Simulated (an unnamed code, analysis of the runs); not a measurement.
# linear In chain: one bond drawn out, part 4 of 4

Aim: how does the conductance of a linear In chain fall as one bond is opened?

unnamed code; DFT PBE, plane waves, PAW; relaxation of a chain's period (the session's first sound run).

So far, conductance of the junction (G₀): step 4 (the open system, stretch of the bond -0.2 Å) 2.96; step 9 (stretch of the bond 1.8 Å) 0.608; step 11 (stretch of the bond 2.5 Å) 0.176; step 12 (stretch of the bond 3.3 Å) 0.0400; step 13 (stretch of the bond 4.2 Å) 0.00767.

## (14) Comparing the runs

Times are for 4 threads of Arm Neoverse V2, shared host. Results by setting:

| no. | stretch of the bond (Å) | conductance at 300 K (G₀) | time | memory (GiB) |
| --- | --- | --- | --- | --- |
| 1 | -0.2 | 2.956 | 36 s | 3.0 |
| 2 | 0.3 | 2.892 | 36 s | 3.1 |
| 3 | 0.7 | 2.414 | 39 s | 3.1 |
| 4 | 1.2 | 1.490 | 40 s | 3.1 |
| 5 | 1.8 | 0.6080 | 43 s | 3.2 |
| 6 | 2.5 | 0.1755 | 41 s | 3.2 |
| 7 | 3.3 | 0.03999 | 41 s | 3.3 |
| 8 | 4.2 | 0.007666 | 42 s | 3.4 |

The runs together. Table of transmission by energy, zero at the Fermi level:

| energy (eV) | -0.2 | 0.3 | 1.2 | 1.8 | 3.3 | 4.2 |
| --- | --- | --- | --- | --- | --- | --- |
| -2.0000 | 0.938 | 0.872 | 0.232 | 0.0699 | 0.00241 | 3.0e-4 |
| -1.7550 | 0 | 0 | 0 | 0 | 0 | 0 |
| -1.5100 | 0 | 0 | 0 | 0 | 0 | 0 |
| -1.2650 | 1.000 | 0.975 | 0.298 | 0.0724 | 0.00289 | 4.3e-4 |
| -0.9850 | 0.994 | 0.976 | 0.524 | 0.208 | 0.0113 | 0.00183 |
| -0.7400 | 0.992 | 0.974 | 0.549 | 0.238 | 0.0150 | 0.00260 |
| -0.4950 | 0.991 | 0.973 | 0.567 | 0.262 | 0.0191 | 0.00354 |
| -0.2500 | 0.991 | 0.973 | 0.583 | 0.284 | 0.0238 | 0.00477 |
| -0.0050 | 2.96 | 2.90 | 1.55 | 0.637 | 0.0410 | 0.00775 |
| 0.2400 | 2.93 | 2.82 | 1.18 | 0.491 | 0.0420 | 0.00923 |
| 0.4850 | 2.91 | 2.78 | 1.10 | 0.482 | 0.0497 | 0.0121 |
| 0.7650 | 2.91 | 2.79 | 1.16 | 0.529 | 0.0639 | 0.0174 |
| 1.0100 | 2.92 | 2.81 | 1.24 | 0.582 | 0.0815 | 0.0246 |
| 1.2550 | 2.93 | 2.82 | 1.30 | 0.640 | 0.106 | 0.0362 |
| 1.5000 | 2.93 | 2.83 | 1.36 | 0.700 | 0.143 | 0.0563 |
| 1.7450 | 2.93 | 2.83 | 1.39 | 0.760 | 0.202 | 0.0948 |

## (15) The trend

This step: exponential fit of the tunnelling conductance (analysis of the runs above).

A straight line through the logarithm tests for exponential decay.

The conductance of the junction by stretch of one bond:

| stretch of one bond (Å) | conductance of the junction (G₀) |
| --- | --- |
| 1.800 | 0.608 |
| 2.500 | 0.176 |
| 3.300 | 0.0400 |
| 4.200 | 0.00767 |

Least-squares line through the logarithm of the conductance of the junction (ln values against stretch of one bond). The fit:

| slope | intercept | r.m.s. residual | points |
| --- | --- | --- | --- |
| -1.826 | 2.804 | 0.0132 | 4 |

By hand, from the two widest gaps: β = ln(0.0400 / 0.00767) / 0.9 Å = 1.84 per Å. With G ∝ exp(−2κd), κ = 0.918 Å⁻¹, and a flat barrier of ħ²κ²/2m = 3.81 eV·Å² × κ² = 3.21 eV would give it.

## (16) The same system on other settings: scf.lower_state_search = "standard"

This step: DFT PBE, plane waves, PAW; transmission of a junction in a chain; changed: scf.lower_state_search = "standard" (unnamed code).

The atoms of the transmission run (1.2 Å) are kept and the input is varied, to see whether the result depends on it.

The input, input.yaml:

```yaml
crystal:
  lattice:
    - [7.5, 0.0, 0.0]
    - [0.0, 7.5, 0.0]
    - [0.0, 0.0, 35.9072660802]
  atoms:
    - { symbol: In, position: [0.5, 0.5, 0.0] }
    - { symbol: In, position: [0.5, 0.5, 0.080548382] }
    - { symbol: In, position: [0.5, 0.5, 0.161096763] }
    - { symbol: In, position: [0.5, 0.5, 0.241645145] }
    - { symbol: In, position: [0.5, 0.5, 0.322193527] }
    - { symbol: In, position: [0.5, 0.5, 0.402741908] }
    - { symbol: In, position: [0.5, 0.5, 0.51670971] }
    - { symbol: In, position: [0.5, 0.5, 0.597258092] }
    - { symbol: In, position: [0.5, 0.5, 0.677806473] }
    - { symbol: In, position: [0.5, 0.5, 0.758354855] }
    - { symbol: In, position: [0.5, 0.5, 0.838903237] }
    - { symbol: In, position: [0.5, 0.5, 0.919451618] }
kpoints:
  mp_grid: { grid: [1, 1, 4] }
scf:
  occupations: { method: fermi_dirac, width: 0.05 }
  lower_state_search: standard
hamiltonian:
  xc: pbe
output:
  transmission:
    e_range: [-2, 2]
    de: 0.035
    kmesh: [1, 1]
    reduced_basis: true
    leads: [[11, 0]]
  dos: { projected: true, e_range: [-4, 3] }
  write_potential: true
  write_density: true
  volumetric_format: npy
```

Launch:

```console
> dft run input.yaml --threads 4 --pin off --max-ram 8192MiB --backend cpu --events-out ev --progress --plain --runs-dir out
```

Numbers of over 12 decimals in the logs are rounded to 6 here.

The log of the run:

```text
[...]
Crystal: 12 atoms, lattice volume = 2019.784 Å³
Basis set: ecut = 420 eV, 39513 PW (Γ)
Bands: 94, of which v1, the nominal top of the filled ones, is band 78 counted from 1 (77 counted from 0)
Symmetry: 16 space group operations
[...]
k-points: 3 of 4
[...]
SCF iter   1: F=—  HF=-67159.071473 eV  |F-HF|=—  |Δ(HF+E_count)|=         —  Δρ=1.69e-3  dr2=1.37e0  ethr=1.77e-3  ⟨swp⟩=5.3  Hψ=919  notcnv=0
[...]
SCF iter  12: F=-67159.008485 eV  HF=-67159.008485 eV  |F-HF|=5.15e-8  |Δ(HF+E_count)|=   1.25e-7  Δρ=9.81e-7  dr2=9.26e-8  ethr=6.41e-11  ⟨swp⟩=4.3  Hψ=864  notcnv=0
SCF 1 converged in 12 iterations: F = -67159.008485 eV  dr2 = 9.26e-8
[...]
transmission: 45 of 270 steps passed
transmission: 90 of 270 steps passed
[...]
transmission: 270 of 270 steps passed
[...]
SCF converged after 12 iterations
Free energy (F): -67159.008485 eV
[...]
Internal energy: -67158.731017 eV  (E = F + TS)
E sigma→0 (E₀):  -67158.869751 eV
Entropy (-TS):   -0.277468 eV (-23.122 meV/atom)
Fermi energy:    -1.153364 eV
[...]
--- Band table (eV) ---
  k-point 0: bands = [... 74 lower, -1.3089, -1.2028, -1.2028, -1.1842, -1.1384, -1.1384, -0.8681, -0.8681, ... 12 higher]
  k-point 1: bands = [... 74 lower, -1.3043, -1.3043, -1.2264, -1.2264, -1.1035, -1.1035, -0.9104, -0.9104, ... 12 higher]
  k-point 2: bands = [... 74 lower, -1.2980, -1.2980, -1.2443, -1.2443, -1.0678, -1.0678, -0.9534, -0.9534, ... 12 higher]
--- Transmission ---
  basis      : 497 plane waves across, 45 finite elements along
  points     : 1, standing for a mesh of 1 x 1
[...]
filled         : 7.1 meV over the level at which it is neutral
    channels       : 3.000000e0 a spin
[...]
junction   : crystal 0 to crystal 0, -1.45 to 31.57 Å
    transmission   : 1.547075e0 a spin
[...]
conductance    : 2.0529e14 S/m² at 300 K (2.0477e14 on every other energy)
[...]
resistance     : 2.4505e-3 Ω µm² beyond half of each lead's own
```

The job ended after 40 s (4 threads of Arm Neoverse V2, shared host; peak memory 3.1 GiB).

Numbers from this step:

```yaml
energy_at_zero_smearing: -67158.8698 eV
transmission_at_the_energy_nearest_the_fermi_level_one_spin: 1.547
step_of_the_lead_s_hamiltonian: 3.7 meV
conductance_of_the_junction: 1.490 G₀
```

Transmission, one spin against energy, zero at the Fermi level:

energy (eV), transmission, one spin and a bar:
```
   -2.000       0.23 #####
   -1.895       0.18 ###
   -1.790       0.02 
   -1.685       0.00 
   -1.615       0.00 
   -1.510       0.00 
   -1.405       0.00 
   -1.300       0.00 
   -1.195       0.45 #########
   -1.090       0.50 ##########
   -0.985       0.52 ##########
   -0.915       0.53 ##########
   -0.810       0.54 ###########
   -0.705       0.55 ###########
   -0.600       0.56 ###########
   -0.495       0.57 ###########
   -0.390       0.57 ###########
   -0.285       0.58 ###########
   -0.215       0.59 ###########
   -0.110       1.08 #####################
   -0.005       1.55 ##############################
    0.100       1.40 ###########################
    0.205       1.22 ########################
    0.310       1.13 ######################
    0.415       1.10 #####################
    0.485       1.10 #####################
    0.590       1.12 ######################
    0.695       1.14 ######################
    0.800       1.17 #######################
    0.905       1.21 #######################
    1.010       1.24 ########################
    1.115       1.27 #########################
    1.185       1.28 #########################
    1.290       1.31 #########################
    1.395       1.34 ##########################
    1.500       1.36 ##########################
    1.605       1.38 ###########################
    1.710       1.39 ###########################
    1.815       1.40 ###########################
    1.885       1.40 ###########################
```

It took 40 s against 40 s for the run it varies, and the conductance is 1.49 G₀ against 1.49 G₀.

The transmission at the energy nearest the Fermi level, one spin, channels at the energy nearest the Fermi level, one spin, step of the lead's Hamiltonian and conductance of the lead as this run defines it stay within 0.2 % plus 0.001 of the run it varies.

## (17) The same system on other settings: output.transmission.temperature = 150.0

This step: DFT PBE, plane waves, PAW; transmission of a junction in a chain; changed: output.transmission.temperature = 150.0 (unnamed code).

The atoms of the transmission run (1.2 Å) are kept and the input is varied, to see whether the result depends on it.

input.yaml: that of step 16 with these lines changed.

```diff
@@ -22,3 +22,2 @@
   occupations: { method: fermi_dirac, width: 0.05 }
-  lower_state_search: standard
 hamiltonian:
@@ -32,2 +31,3 @@
     leads: [[11, 0]]
+    temperature: 150.0
   dos: { projected: true, e_range: [-4, 3] }
```

The log of the run:

```text
[...]
Crystal: 12 atoms, lattice volume = 2019.784 Å³
Basis set: ecut = 420 eV, 39513 PW (Γ)
Bands: 94, of which v1, the nominal top of the filled ones, is band 78 counted from 1 (77 counted from 0)
Symmetry: 16 space group operations
[...]
k-points: 3 of 4
[...]
SCF iter   1: F=—  HF=-67159.071473 eV  |F-HF|=—  |Δ(HF+E_count)|=         —  Δρ=1.69e-3  dr2=1.37e0  ethr=1.77e-3  ⟨swp⟩=5.3  Hψ=919  notcnv=0
[...]
SCF iter  12: F=-67159.008485 eV  HF=-67159.008485 eV  |F-HF|=5.15e-8  |Δ(HF+E_count)|=   1.25e-7  Δρ=9.81e-7  dr2=9.26e-8  ethr=6.41e-11  ⟨swp⟩=4.3  Hψ=864  notcnv=0
SCF 1 converged in 12 iterations: F = -67159.008485 eV  dr2 = 9.26e-8
[...]
transmission: 45 of 270 steps passed
transmission: 90 of 270 steps passed
[...]
transmission: 270 of 270 steps passed
[...]
SCF converged after 12 iterations
Free energy (F): -67159.008485 eV
[...]
Internal energy: -67158.731017 eV  (E = F + TS)
E sigma→0 (E₀):  -67158.869751 eV
Entropy (-TS):   -0.277468 eV (-23.122 meV/atom)
Fermi energy:    -1.153364 eV
[...]
--- Band table (eV) ---
  k-point 0: bands = [... 74 lower, -1.3089, -1.2028, -1.2028, -1.1842, -1.1384, -1.1384, -0.8681, -0.8681, ... 12 higher]
  k-point 1: bands = [... 74 lower, -1.3043, -1.3043, -1.2264, -1.2264, -1.1035, -1.1035, -0.9104, -0.9104, ... 12 higher]
  k-point 2: bands = [... 74 lower, -1.2980, -1.2980, -1.2443, -1.2443, -1.0678, -1.0678, -0.9534, -0.9534, ... 12 higher]
--- Transmission ---
  basis      : 497 plane waves across, 45 finite elements along
  points     : 1, standing for a mesh of 1 x 1
[...]
channels       : 3.000000e0 a spin
    conductance    : none, the energies end too early or step too widely for 150 K: set another output.transmission.e_range or a lower de, or, where they end at an eighth of basis.ecutwfc, a higher one
  junction   : crystal 0 to crystal 0, -1.45 to 31.57 Å
    transmission   : 1.547075e0 a spin
[...]
```

Run time: 40 s. Hardware: 4 threads; peak memory 3.1 GiB.

Transmission, one spin against energy, zero at the Fermi level:

energy (eV), transmission, one spin and a bar:
```
   -2.000       0.23 #####
   -1.895       0.18 ###
   -1.790       0.02 
   -1.685       0.00 
   -1.615       0.00 
   -1.510       0.00 
   -1.405       0.00 
   -1.300       0.00 
   -1.195       0.45 #########
   -1.090       0.50 ##########
   -0.985       0.52 ##########
   -0.915       0.53 ##########
   -0.810       0.54 ###########
   -0.705       0.55 ###########
   -0.600       0.56 ###########
   -0.495       0.57 ###########
   -0.390       0.57 ###########
   -0.285       0.58 ###########
   -0.215       0.59 ###########
   -0.110       1.08 #####################
   -0.005       1.55 ##############################
    0.100       1.40 ###########################
    0.205       1.22 ########################
    0.310       1.13 ######################
    0.415       1.10 #####################
    0.485       1.10 #####################
    0.590       1.12 ######################
    0.695       1.14 ######################
    0.800       1.17 #######################
    0.905       1.21 #######################
    1.010       1.24 ########################
    1.115       1.27 #########################
    1.185       1.28 #########################
    1.290       1.31 #########################
    1.395       1.34 ##########################
    1.500       1.36 ##########################
    1.605       1.38 ###########################
    1.710       1.39 ###########################
    1.815       1.40 ###########################
    1.885       1.40 ###########################
```

It took 40 s against 40 s for the run it varies; the program gives no conductance for this window, step and temperature, so that result is lost.

The transmission at the energy nearest the Fermi level, one spin, channels at the energy nearest the Fermi level, one spin and step of the lead's Hamiltonian stay within 0.2 % plus 0.001 of the run it varies.

## (18) Outcome

| Property | Result |
| --- | --- |
| conductance, bond stretched by -0.2 Å | 2.96 G₀ |
| conductance, bond stretched by 0.3 Å | 2.89 G₀ |
| conductance, bond stretched by 0.7 Å | 2.41 G₀ |
| conductance, bond stretched by 1.2 Å | 1.49 G₀ |
| conductance, bond stretched by 1.8 Å | 0.608 G₀ |
| conductance, bond stretched by 2.5 Å | 0.176 G₀ |
| conductance, bond stretched by 3.3 Å | 0.0400 G₀ |
| conductance, bond stretched by 4.2 Å | 0.00767 G₀ |
| mean slope of −ln G over the 4 widest gaps | 1.83 per Å, one decade in 1.26 Å |

**Reading.** The conductance falls from 2.96 G₀ to 0.00767 G₀ as the bond goes from -0.2 to 4.2 Å of stretch. The fit over the 4 widest gaps begins near contact or bends, so its slope of 1.83 per Å is a mean and no vacuum decay constant. The other bonds were kept at the relaxed length, so the jump to contact of a real chain is absent. Transport is coherent and elastic here: the atoms are frozen, so scattering by vibrations plays no part. The lead's cell of one atom keeps the chain straight and evenly spaced; a zigzag or dimerised form may lie lower.

[Logs are printed without paths, hosts, clocks, repeated set-up lines and the standing remarks that a program may print on its own settings, such as how far it seeks lower states.]

[Hosts, paths, dates, database ids (printed as entryN), source tags and the programs' standing remarks are cut or masked in the printed files.]
